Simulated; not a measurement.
# Cs4Sr3HgF12 (Sr on 75 % of the Hg sites, one arrangement): which shell does photoemission see at 21.2 and 8047.8 eV? (LDA)

The valence band of Cs4Sr3HgF12 (Sr on 75 % of the Hg sites, one arrangement) mixes several shells. Work out by hand which one leads the spectrum's area at each photon energy.

Filled states come from the projected DOS of the program (LDA, plane waves); cross sections σ and asymmetry parameters β are those of free atoms in a Dirac–Hartree–Slater calculation. A shell's area is states × σ × angular factor, which is 1 − β·P₂(cos θ)/2 for unpolarised light, with θ = 45° from the beam and P₂ = 0.250.

**At 21.2 eV** (states counted from 11.2 eV below the zero; other shells add 1.2 to the products' sum of 225):

| shell | filled states a cell | cross section (Mb an electron) | β | angular factor | product | share by hand (%) | share in the simulated spectrum (%) |
| --- | --- | --- | --- | --- | --- | --- | --- |
| Cs 5s | 0.00 | 0 | 0.00 | 1.00 | 0 | 0 | 0 |
| Cs 5p | 22.83 | 4.07 | 1.86 | 0.77 | 71.2 | 32 | 32 |
| F 2s | 0.15 | 0 | 0.00 | 1.00 | 0 | 0 | 0 |
| F 2p | 69.00 | 2.03 | 0.40 | 0.95 | 133 | 59 | 59 |
| Hg 5d | 9.94 | 1.94 | -0.18 | 1.02 | 19.7 | 9 | 9 |

**At 8047.8 eV** (states counted from 21.8 eV below the zero; other shells add 0.00036 to the products' sum of 0.00181):

```
shell  filled states a cell  cross section (Mb an electron)     β  angular factor   product  share by hand (%)  share in the simulated spectrum (%)
Cs 5s                  7.81                        5.06e-05  1.99            0.75  0.000297                 16                                   16
Cs 5p                 22.84                         2.8e-05  1.47            0.82  0.000522                 29                                   29
 F 2s                 23.30                        1.22e-05  2.00            0.75  0.000213                 12                                   12
 F 2p                 69.55                         2.1e-07  0.13            0.98  1.43e-05                  1                                    1
Hg 5d                  9.99                        4.69e-05  1.22            0.85  0.000397                 22                                   22
```

F 2p leads at 21.2 eV and Cs 5p at 8047.8 eV. Between the two energies σ of F 2p changes by a factor 1.0e-7 and that of Cs 5p by 6.9e-6, so their ratio moves 67-fold in favour of the second. The simulated spectrum uses the same rule on the energy-resolved DOS, so the two share columns agree within a few points.

Only crystals where the two columns agree within 4 points and the lead is clear are worked in this form. Free-atom cross sections ignore the solid's final states, no escape depth or background enters, and the count of states a shell hangs on the projection.

Wall times of the underlying runs (LDA, Cs4Sr3HgF12, 20 atoms, k-mesh 4×4×4, cutoff 420 eV), all on 4 threads of Arm Neoverse V1, shared host:

| run | wall time |
| --- | --- |
| relaxation of atoms | 16 s |
| SCF, states at listed k-points, fields at the nuclei and DOS | 52 s |

[Logs are printed without paths, hosts, clocks, repeated set-up lines and the standing remarks that a program may print on its own settings, such as how far it seeks lower states.]
